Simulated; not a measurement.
# Sc on Pd(100): change of the work function, part 4 of 5

Wanted: Δφ(θ) for Sc/Pd(100), starting from the hollow site.

Plane-wave DFT, PBE, built-in PAW.

So far, work function, upper face (eV): step 2 (the clean slab) 5.10; step 3 (37 atoms, coverage 0.111 ML, cell 3x3) 3.66; step 4 (17 atoms, coverage 0.25 ML, cell 2x2) 2.60; step 5 (18 atoms, coverage 0.5 ML, cell 2x2) 2.87.

**7. The slab at 0.25 ML, atoms frozen**

This step: plane-wave DFT, PBE, built-in PAW.

System of this step: Sc/Pd(100). The cell holds 17 atoms: 16 Pd and 1 Sc. Its edges and angles: a = 5.501 Å, b = 5.501 Å, c = 26.529 Å, α = 90.0°, β = 90.0°, γ = 90.0°. Vacuum lies along c.

To see where the charge goes, the covered slab, the bare substrate and the adsorbate layer are each run at the same frozen positions and on the same grid.

File input.yaml:

```yaml
crystal:
  lattice:
    - [5.5012907576, 0.0, 0.0]
    - [0.0, 5.5012907576, 0.0]
    - [0.0, 0.0, 26.5291280958]
  atoms:
    - { symbol: Pd, position: [0.25, 0.25, 0.3392497472] }
    - { symbol: Pd, position: [0.0, 0.0, 0.412565387] }
    - { symbol: Pd, position: [0.25, 0.25, 0.4896825331] }
    - { symbol: Pd, position: [-0.0044502444, -0.0044502444, 0.5659665788] }
    - { symbol: Pd, position: [0.25, 0.75, 0.3392497472] }
    - { symbol: Pd, position: [0.0, 0.5, 0.412565387] }
    - { symbol: Pd, position: [0.25, 0.75, 0.4886448391] }
    - { symbol: Pd, position: [-0.0044502444, 0.5044502444, 0.5659665788] }
    - { symbol: Pd, position: [0.75, 0.25, 0.3392497472] }
    - { symbol: Pd, position: [0.5, 0.0, 0.412565387] }
    - { symbol: Pd, position: [0.75, 0.25, 0.4886448391] }
    - { symbol: Pd, position: [0.5044502444, -0.0044502444, 0.5659665788] }
    - { symbol: Pd, position: [0.75, 0.75, 0.3392497472] }
    - { symbol: Pd, position: [0.5, 0.5, 0.412565387] }
    - { symbol: Pd, position: [0.75, 0.75, 0.4875008562] }
    - { symbol: Pd, position: [0.5044502444, 0.5044502444, 0.5659665788] }
    - { symbol: Sc, position: [0.25, 0.25, 0.622680137] }
kpoints:
  mp_grid: { grid: [6, 6, 1] }
hamiltonian:
  xc: pbe
scf:
  occupations: { method: fermi_dirac, width: 0.1 }
  convergence: { dr2_threshold: 1.0e-08 }
efield:
  axis: 3
  dipole_correction: true
  ramp_position: 0.97
  ramp_width: 0.06
output:
  write_potential: true
  write_density: true
  volumetric_format: npy
```

Launch:

```bash
> dft run input.yaml --threads 4 --pin off --max-ram 12288MiB --backend cpu --events-out ev --progress --plain --runs-dir out
```

Numbers of over 12 decimals in the logs are rounded to 6 here.

Output:

```text
[...]
Crystal: 17 atoms, lattice volume = 802.883 Å³
Basis set: ecut = 420 eV, 15629 PW (Γ)
Bands: 180, of which v1, the nominal top of the filled ones, is band 150 counted from 1 (149 counted from 0)
Symmetry: 8 space group operations
[...]
k-points: 10 of 36
[...]
SCF iter   1: F=—  HF=-113698.374321 eV  |F-HF|=—  |Δ(HF+E_count)|=         —  Δρ=6.45e-3  dr2=2.69e0  ethr=1.77e-3  p=0.358 e·Å  D=8.07e-2 V/Å  ΔV_dip=-2.14 eV  dr2_dipole=4.84e-1  V_vac-E_F(+/−)=2.77/4.91 eV  ⟨swp⟩=7.3  Hψ=7451  notcnv=0  defer=52
[...]
SCF iter  14: F=-113698.307989 eV  HF=-113698.307989 eV  |F-HF|=1.06e-9  |Δ(HF+E_count)|=   5.54e-8  Δρ=4.63e-7  dr2=4.21e-9  ethr=3.34e-12  p=0.418 e·Å  D=9.41e-2 V/Å  ΔV_dip=-2.50 eV  dr2_dipole=4.32e-10  V_vac-E_F(+/−)=2.60/5.09 eV  ⟨swp⟩=15.1  Hψ=5183  notcnv=0
SCF 1 converged in 14 iterations: F = -113698.307989 eV  dr2 = 4.21e-9
[...]
SCF converged after 14 iterations
Free energy (F): -113698.307989 eV
[...]
Internal energy: -113697.434225 eV  (E = F + TS)
E sigma→0 (E₀):  -113697.871107 eV
Entropy (-TS):   -0.873764 eV (-51.398 meV/atom)
Fermi energy:    3.541508 eV
Dipole field:    D = 0.094123 V/Å  (p = 0.417625 e·Å, saw-weighted, corrected)
Work function:   Φ+ = 2.5969 eV   Φ− = 5.0939 eV
[...]
--- Band table (eV; the first three rows and the last of 10) ---
  k-point 0: bands = [... 146 lower, 3.5710, 3.5710, 3.9188, 3.9204, 3.9662, 4.1845, 4.4422, 4.5058, ... 26 higher]
  k-point 1: bands = [... 146 lower, 3.6108, 3.6355, 3.6925, 3.7317, 3.7423, 3.9613, 4.0386, 4.2940, ... 26 higher]
  k-point 2: bands = [... 146 lower, 3.3581, 3.3681, 3.4668, 3.4784, 3.5133, 3.6216, 3.6822, 4.4549, ... 26 higher]
  k-point 9: bands = [... 146 lower, 2.8594, 2.8779, 3.4430, 3.4430, 3.4581, 3.4783, 3.8208, 3.9005, ... 26 higher]
```

Elapsed: 76 s, on 4 threads of Arm Neoverse V1, shared host; peak memory 3.4 GiB.

In the SCF lines HF is the Harris–Foulkes energy and dr2 the Hartree energy of the density residual, in eV; the loop may stop once dr2 is under the threshold and the program's other checks hold. Hψ counts applications of the Hamiltonian.

Numbers from this step:

- energy at zero smearing: -113697.8711 eV
- work function, upper face: 2.597 eV
- work function, lower face: 5.094 eV
- dipole along the normal: 0.4176 e·Å
- step between the vacuum levels: -2.497 eV

The work function of the upper face is 2.60 eV.

**8. The substrate of the 0.25 ML cell alone**

System of this step: Sc/Pd(100), substrate alone, atoms held. The cell holds 16 atoms: 16 Pd. Cell: a = 5.501 Å, b = 5.501 Å, c = 26.529 Å, α = 90.0°, β = 90.0°, γ = 90.0°. Vacuum lies along c.

The second part, atoms unmoved.

input.yaml, as its differences from that of step 7:

```diff
@@ -22,3 +22,2 @@
     - { symbol: Pd, position: [0.5044502444, 0.5044502444, 0.5659665788] }
-    - { symbol: Sc, position: [0.25, 0.25, 0.622680137] }
 kpoints:
```

Output:

```text
[...]
Crystal: 16 atoms, lattice volume = 802.883 Å³
Basis set: ecut = 420 eV, 15629 PW (Γ)
Bands: 173, of which v1, the nominal top of the filled ones, is band 144 counted from 1 (143 counted from 0)
Symmetry: 8 space group operations
[...]
k-points: 10 of 36
[...]
SCF iter   1: F=—  HF=-111560.394606 eV  |F-HF|=—  |Δ(HF+E_count)|=         —  Δρ=7.77e-3  dr2=2.93e0  ethr=1.77e-3  p=0.000 e·Å  D=2.58e-5 V/Å  ΔV_dip=-0.00 eV  dr2_dipole=1.52e-1  V_vac-E_F(+/−)=4.85/4.85 eV  ⟨swp⟩=7.3  Hψ=7376  notcnv=0  defer=47
[...]
SCF iter  12: F=-111560.291673 eV  HF=-111560.291673 eV  |F-HF|=3.07e-9  |Δ(HF+E_count)|=   1.19e-7  Δρ=6.05e-7  dr2=5.54e-9  ethr=3.47e-12  p=-0.002 e·Å  D=-4.12e-4 V/Å  ΔV_dip=0.01 eV  dr2_dipole=3.77e-11  V_vac-E_F(+/−)=5.11/5.10 eV  ⟨swp⟩=24.2  Hψ=6782  notcnv=0
SCF 1 converged in 12 iterations: F = -111560.291673 eV  dr2 = 5.54e-9
[...]
SCF converged after 12 iterations
Free energy (F): -111560.291673 eV
[...]
Internal energy: -111559.236593 eV  (E = F + TS)
E sigma→0 (E₀):  -111559.764133 eV
Entropy (-TS):   -1.055080 eV (-65.943 meV/atom)
Fermi energy:    2.220877 eV
Dipole field:    D = -0.000408 V/Å  (p = -0.001810 e·Å, saw-weighted, corrected)
Work function:   Φ+ = 5.1066 eV   Φ− = 5.0957 eV
[...]
--- Band table (eV; the first three rows and the last of 10) ---
  k-point 0: bands = [... 140 lower, 2.2295, 2.3180, 2.3180, 2.5645, 2.6314, 2.8655, 2.9666, 3.2846, ... 25 higher]
  k-point 1: bands = [... 140 lower, 2.1395, 2.1558, 2.3524, 2.3536, 2.4053, 2.6431, 2.7222, 2.7404, ... 25 higher]
  k-point 2: bands = [... 140 lower, 2.0878, 2.1203, 2.1787, 2.1883, 2.1886, 2.3427, 2.3550, 2.3573, ... 25 higher]
  k-point 9: bands = [... 140 lower, 1.7048, 1.7289, 1.7289, 1.7528, 2.1730, 2.1869, 2.1869, 2.2013, ... 25 higher]
```

Elapsed: 65 s, on 4 threads; peak memory 3.2 GiB; 4.2 min of CPU time.

This step gave:

| Property | Result |
| --- | --- |
| energy at zero smearing | -111559.7641 eV |
| work function, upper face | 5.107 eV |
| dipole along the normal | -0.001810 e·Å |

The work function of the upper face is 5.11 eV.

**9. The adsorbate layer of the 0.25 ML cell alone**

System of this step: Sc/Pd(100), adsorbate layer alone, atoms held. The cell holds 1 atom: 1 Sc. Its edges and angles: a = 5.501 Å, b = 5.501 Å, c = 26.529 Å, α = 90.0°, β = 90.0°, γ = 90.0°. Vacuum lies along c.

The third part; a free layer of atoms may carry a moment, so spin is on.

input.yaml, the sections that differ from step 8:

```yaml
crystal:
  lattice:
    - [5.5012907576, 0.0, 0.0]
    - [0.0, 5.5012907576, 0.0]
    - [0.0, 0.0, 26.5291280958]
  atoms:
    - { symbol: Sc, position: [0.25, 0.25, 0.622680137], spin: 1.0 }
magnetization:
  spin_polarized: true
# kpoints, hamiltonian, scf, efield, output: as in step 8
```

Output:

```text
[...]
Crystal: 1 atoms, lattice volume = 802.883 Å³
Basis set: ecut = 420 eV, 15629 PW (Γ)
Bands: 10, of which v1, the nominal top of the filled ones, is band 6 counted from 1 (5 counted from 0)
Symmetry: 8 space group operations
k-points: 10 of 36
[...]
Starting moments: Σ|m| = 1 μB on 1 of 1 site
[...]
SCF iter   1: F=—  HF=-2131.826576 eV  |F-HF|=—  |Δ(HF+E_count)|=         —  Δρ=1.13e-3 (↑1.13e-3 ↓5.27e-4)  dr2=1.61e-2  dr2_m=3.06e-3  M=1.139 μB ∫|m|=1.139 μB  β_m=1.00  ethr=1.45e-4  p=0.000 e·Å  D=3.45e-9 V/Å  ΔV_dip=-0.00 eV  dr2_dipole=2.32e-13  V_vac-E_F(+/−)=3.55/3.55 eV  ⟨swp⟩=1.5  Hψ=3381  notcnv=0
[...]
automatic band count: the SCF goes on with 14 bands, as 10 were too few: the levels above may hold too much charge
[...]
SCF iter   2: F=—  HF=-2131.836491 eV  |F-HF|=—  |Δ(HF+E_count)|=   9.91e-3  Δρ=7.58e-4 (↑7.58e-4 ↓4.43e-4)  dr2=1.10e-2  dr2_m=5.48e-4  M=1.175 μB ∫|m|=1.175 μB  β_m=1.00  ethr=1.45e-4  p=-0.000 e·Å  D=-2.83e-8 V/Å  ΔV_dip=0.00 eV  dr2_dipole=2.43e-12  V_vac-E_F(+/−)=3.55/3.55 eV  ⟨swp⟩=1.8  Hψ=355  notcnv=0  κ⁻¹=1.0e0(r=1)
density mixer auto → broyden: no gap read (density of states about μ 2.97 of a free-electron gas's, 30 screened modes)
SCF iter   3: F=—  HF=-2131.984229 eV  |F-HF|=—  |Δ(HF+E_count)|=         —  Δρ=4.76e-3 (↑4.76e-3 ↓3.61e-4)  dr2=5.62e-2  dr2_m=3.73e-2  M=1.175 μB ∫|m|=1.179 μB  β_m=1.00  ethr=1.00e-4  p=-0.000 e·Å  D=-4.98e-7 V/Å  ΔV_dip=0.00 eV  dr2_dipole=2.35e-12  V_vac-E_F(+/−)=3.48/3.48 eV  ⟨swp⟩=3.0  Hψ=478  notcnv=0  κ⁻¹=1.0e0(r=1)
[...]
SCF iter  17: F=-2131.913239 eV  HF=-2131.913239 eV  |F-HF|=1.03e-10  |Δ(HF+E_count)|=   1.00e-9  Δρ=1.69e-7 (↑1.69e-7 ↓4.27e-8)  dr2=1.44e-10  dr2_m=5.90e-11  M=1.281 μB ∫|m|=1.288 μB  ethr=1.09e-11  p=-0.000 e·Å  D=-2.45e-6 V/Å  ΔV_dip=0.00 eV  dr2_dipole=2.68e-14  V_vac-E_F(+/−)=3.46/3.46 eV  ⟨swp⟩=1.0  Hψ=780  notcnv=0
SCF 1 converged in 17 iterations: F = -2131.913239 eV  dr2 = 1.44e-10
[...]
Bands: 14, of which v1, the nominal top of the filled ones, is band 6 counted from 1 (5 counted from 0)
Symmetry: 2 space group operations
k-points: 16 of 36 (time reversal used)
[...]
Starting moments: Σ|m| = 1 μB on 1 of 1 site; this step starts from the density that it was given
[...]
SCF iter   1: F=—  HF=-2131.913239 eV  |F-HF|=—  |Δ(HF+E_count)|=         —  Δρ=1.69e-7 (↑1.69e-7 ↓4.27e-8)  dr2=1.44e-10  dr2_m=5.90e-11  M=1.281 μB ∫|m|=1.288 μB  ethr=1.31e-12  p=-0.000 e·Å  D=-2.45e-6 V/Å  ΔV_dip=0.00 eV  dr2_dipole=2.69e-14  V_vac-E_F(+/−)=3.46/3.46 eV  ⟨swp⟩=1.0  Hψ=2852  notcnv=0
efield: sawtooth ramp at fractional position 0.9700 (kept from the solve that this one continues, or follows in the run), width 0.0600; the density the first Hamiltonian is built on has a dipole p = -0.000 e·Å; the dipole correction subtracts the counter field D = -2.45e-6 V/Å, which shifts the + side's vacuum level by +0.00 eV against the − side's; the planar-averaged density in the ramp window peaks in size at 1.3e-7 e/Å³
[...]
SCF iter   2: F=—  HF=-2131.929094 eV  |F-HF|=—  |Δ(HF+E_count)|=   1.59e-2  Δρ=3.28e-3 (↑3.28e-3 ↓4.87e-4)  dr2=8.98e-2  dr2_m=1.65e-2  M=1.196 μB ∫|m|=1.205 μB  ethr=9.09e-6  p=-0.000 e·Å  D=-1.44e-6 V/Å  ΔV_dip=0.00 eV  dr2_dipole=2.14e-12  V_vac-E_F(+/−)=3.29/3.29 eV  ⟨swp⟩=1.0  Hψ=2833  notcnv=0
[...]
SCF iter   4: F=—  HF=-2131.913239 eV  |F-HF|=—  |Δ(HF+E_count)|=   7.56e-4  Δρ=3.48e-6 (↑3.48e-6 ↓9.39e-7)  dr2=1.17e-7  dr2_m=1.64e-8  M=1.281 μB ∫|m|=1.288 μB  ethr=1.12e-6  p=0.000 e·Å  D=9.56e-6 V/Å  ΔV_dip=-0.00 eV  dr2_dipole=4.71e-9  V_vac-E_F(+/−)=3.46/3.46 eV  ⟨swp⟩=1.0  Hψ=1050  notcnv=0
an SCF along what the orbitals of the run's state read of its open shells (or to have them read: on a GPU, or by another smearing), with 6 of the crystal's symmetry operations given up (16 k-points in place of 10), reached no lower state that the run goes on to. This is no proof of a minimum
the search or the solves at the SCF's close seem to have found levels that the self-consistency loop had missed (the run counts 3). By its estimate they hold under 1e-12 electrons; where the run keeps them, the occupations were computed again with them
[...]
this state was not tested for a lower state beside it, because the mixer in use, unlike msr1, does not test its closes by its own steps (another_mixer; see scf.mixing.algorithm and scf.lower_state_search)
SCF converged after 17 iterations
an eigenvalue changed by more than its tolerance at an iteration that met the thresholds in force, so the SCF went on 1 time: the last check found none over its tolerance
Magnetization: 1.2808 μB (6.1404 up, 4.8596 down)
Absolute magnetization: 1.2880 μB (∫|ρ↑−ρ↓|, with the PAW one-centre terms)
[...]
Per-site moments (μB) at R_I (Å): [(1.241469, 2.269282)]
Free energy (F): -2131.913239 eV
[...]
Internal energy: -2131.766468 eV  (E = F + TS)
E sigma→0 (E₀):  -2131.839854 eV
Entropy (-TS):   -0.146771 eV (-146.771 meV/atom)
Fermi energy:    -2.963406 eV
Dipole field:    D = -0.000003 V/Å  (p = -0.000011 e·Å, saw-weighted, corrected)
Work function:   Φ+ = 3.4640 eV   Φ− = 3.4639 eV
[...]
--- Band table (eV; the first three rows and the last of 20) ---
  k-point 0 ↑: bands = [... 2 lower, -32.9650, -32.9010, -4.3684, -3.1220, -3.0904, -2.3839, -2.3803, -2.3803, ... 4 higher]
  k-point 1 ↑: bands = [... 2 lower, -32.9650, -32.9010, -4.2521, -3.0989, -3.0768, -2.4251, -2.4060, -2.3775, ... 4 higher]
  k-point 2 ↑: bands = [... 2 lower, -32.9650, -32.9010, -3.9674, -3.0810, -2.9681, -2.4941, -2.4481, -2.3719, ... 4 higher]
  k-point 9 ↓: bands = [... 2 lower, -32.1587, -31.9960, -2.5419, -2.3168, -2.0999, -2.0999, -1.6012, -1.4861, ... 4 higher]
```

Wall time 36 s (4 threads); peak memory 1.3 GiB; 2.3 min of CPU time.

Numbers from this step:

```yaml
energy_at_zero_smearing: -2131.8399 eV
total_moment: 1.281 μB
site_moments: 1.241 μB
work_function_upper_face: 3.464 eV
dipole_along_the_normal: -1.14e-5 e·Å
```

Site moment by atom:

| atom | site moment (μB) |
| --- | --- |
| Sc1 | 1.24 |

The free layer carries a moment of 1.3 μB a cell.

**10. Where the charge went at 0.25 ML**

This step: plane-wave DFT, PBE, built-in PAW; density difference on adsorption.

The densities of the parts are taken from that of the whole and averaged over planes; the first moment of what is left gives the step in the potential.

This step gave:

```yaml
largest_charge_moved: 0.01044 e/Å²
potential_step_from_the_moved_charge: -2.509 eV
```

The electron density difference oscillates, so the rows of the table below give means over windows of 0.5 Å about each position, cut where the curve ends. Its maxima inside the range that stand out by 2 % of the span (Å: e/Å³): 10.61: 8.6e-4, 11.35: 7.5e-4, 12.53: 0.00406, 13.26: 0.00515, 15.03: 0.00517, 15.92: 0.0221, 16.95: 0.00683. Its minima: 10.91: -9.3e-4, 11.94: -8.2e-4, 12.97: -0.00642, 14.44: -0.00904, 15.33: -0.00327, 16.51: -0.00339, 17.69: -0.00853.

Planar mean, whole system less its parts. Table of electron density difference by z; means over each step:

| z (Å) | electron density difference (e/Å³) |
| --- | --- |
| 6.5 | 1.7e-6 |
| 7.0 | 2.3e-6 |
| 7.5 | -3.2e-6 |
| 8.0 | -2.9e-5 |
| 8.5 | -5.5e-5 |
| 9.0 | 7.2e-5 |
| 9.5 | -3.0e-4 |
| 10.0 | -1.7e-5 |
| 10.5 | 6.0e-4 |
| 11.0 | -2.7e-4 |
| 11.5 | 2.1e-4 |
| 12.0 | -5.9e-4 |
| 12.5 | 0.00219 |
| 13.0 | -0.00178 |
| 13.5 | 0.00287 |
| 14.0 | -0.00482 |
| 14.5 | -0.00788 |
| 15.0 | 0.00144 |
| 15.5 | 0.00450 |
| 16.0 | 0.0192 |
| 16.5 | 0.00196 |
| 17.0 | 0.00299 |
| 17.5 | -0.00732 |
| 18.0 | -0.00690 |
| 18.5 | -0.00365 |
| 19.0 | -0.00153 |
| 19.5 | -5.7e-4 |
| 20.0 | -1.9e-4 |
| 20.5 | -6.3e-5 |
| 21.0 | -1.9e-5 |
| 21.5 | -4.8e-6 |
| 22.0 | -1.0e-6 |

(Part 4 of 5 ends here.)

[Logs are printed without paths, hosts, clocks, repeated set-up lines and the standing remarks that a program may print on its own settings, such as how far it seeks lower states.]

[Hosts, paths, dates, database ids (printed as entryN), source tags and the programs' standing remarks are cut or masked in the printed files.]

[Maps of the electrostatic potential energy from the program leave out the sawtooth potential of an applied field or a dipole correction, so their vacuum need not be flat; planar profiles and work functions include it.]
